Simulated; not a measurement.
Records of electronic-structure calculations.

## Simulated STM of Ru(0001)-(2x1)-Br, hcp site

The cell holds 9 atoms: 8 Ru and 1 Br. Its edges and angles: a = 5.400 Å, b = 2.700 Å, c = 25.635 Å, α = 90.0°, β = 90.0°, γ = 60.0°. Vacuum lies along c.

```xyz
9
Lattice="5.4000 0.0000 0.0000 1.3500 2.3383 0.0000 0.0000 0.0000 25.6353" Properties=species:S:1:pos:R:3
Ru    2.7000    1.5588    8.5000
Ru    5.4000    1.5588    8.5000
Ru    0.0000    0.0000   10.6384
Ru    2.7000    0.0000   10.6384
Ru    2.7047    1.5562   12.7911
Ru    5.3974    1.5603   12.8021
Ru    0.0199   -0.0115   14.8665
Ru    2.7013   -0.0008   14.8796
Br    2.3712    1.7487   17.1510
```

```yaml
method: plane-wave DFT, PBE, built-in PAW; Tersoff-Hamann images (and 3 further levels or steps)
program: unnamed code
settings_of_one_run: cutoff 420 eV, 12×24×1 k-mesh, Fermi-Dirac occupations, smearing width 0.05 eV, surface Ru(0001)-(2x1)-Br, hcp site, biases (-0.3, -1, -2, 0.3, 1, 2) V, heights (3, 4.5) Å, PAW set soft 2
cost: 6 runs, 8.2 min in all on 4 threads of Arm Neoverse V1, shared host (the runs of this entry)
notes: This run has no spin polarisation although its electron count is odd. The program’s warnings: xc potential rough in thin density. The in-plane cell was held at the value typed in, not relaxed. Spin-orbit coupling is left out, which matters for the bands of elements this heavy.
work_function: 4.28 eV
filled_states_sample_bias_minus_0p3_v_setpoint_the_mean_density_at_3_a: corrugation 0.85 Å, highest over Br
filled_states_sample_bias_minus_0p3_v_setpoint_the_mean_density_at_4p5_a: corrugation 0.40 Å, highest over Br
filled_states_sample_bias_minus_1_v_setpoint_the_mean_density_at_3_a: corrugation 0.97 Å, highest over Br
filled_states_sample_bias_minus_1_v_setpoint_the_mean_density_at_4p5_a: corrugation 0.45 Å, highest over Br
filled_states_sample_bias_minus_2_v_setpoint_the_mean_density_at_3_a: corrugation 0.92 Å, highest over Br
filled_states_sample_bias_minus_2_v_setpoint_the_mean_density_at_4p5_a: corrugation 0.43 Å, highest over Br
empty_states_sample_bias_plus_0p3_v_setpoint_the_mean_density_at_3_a: corrugation 0.70 Å, highest over Br
empty_states_sample_bias_plus_0p3_v_setpoint_the_mean_density_at_4p5_a: corrugation 0.31 Å, highest over Br
empty_states_sample_bias_plus_1_v_setpoint_the_mean_density_at_3_a: corrugation 0.76 Å, highest over Br
empty_states_sample_bias_plus_1_v_setpoint_the_mean_density_at_4p5_a: corrugation 0.34 Å, highest over Br
empty_states_sample_bias_plus_2_v_setpoint_the_mean_density_at_3_a: corrugation 0.76 Å, highest over Br
empty_states_sample_bias_plus_2_v_setpoint_the_mean_density_at_4p5_a: corrugation 0.30 Å, highest over Br
```

The bright spots lie over Br in the filled states and over Br in the empty states, with corrugations from 0.30 to 0.97 Å. Between 3 and 5 Å the density falls as exp(−2κz) with κ from 0.97 to 1.31 Å⁻¹, so the current drops by a factor of 6.9 to 14 per ångström.

[Logs are printed without paths, hosts, clocks, repeated set-up lines and the standing remarks that a program may print on its own settings, such as how far it seeks lower states.]

[Hosts, paths, dates, database ids (printed as entryN), source tags and the programs' standing remarks are cut or masked in the printed files.]
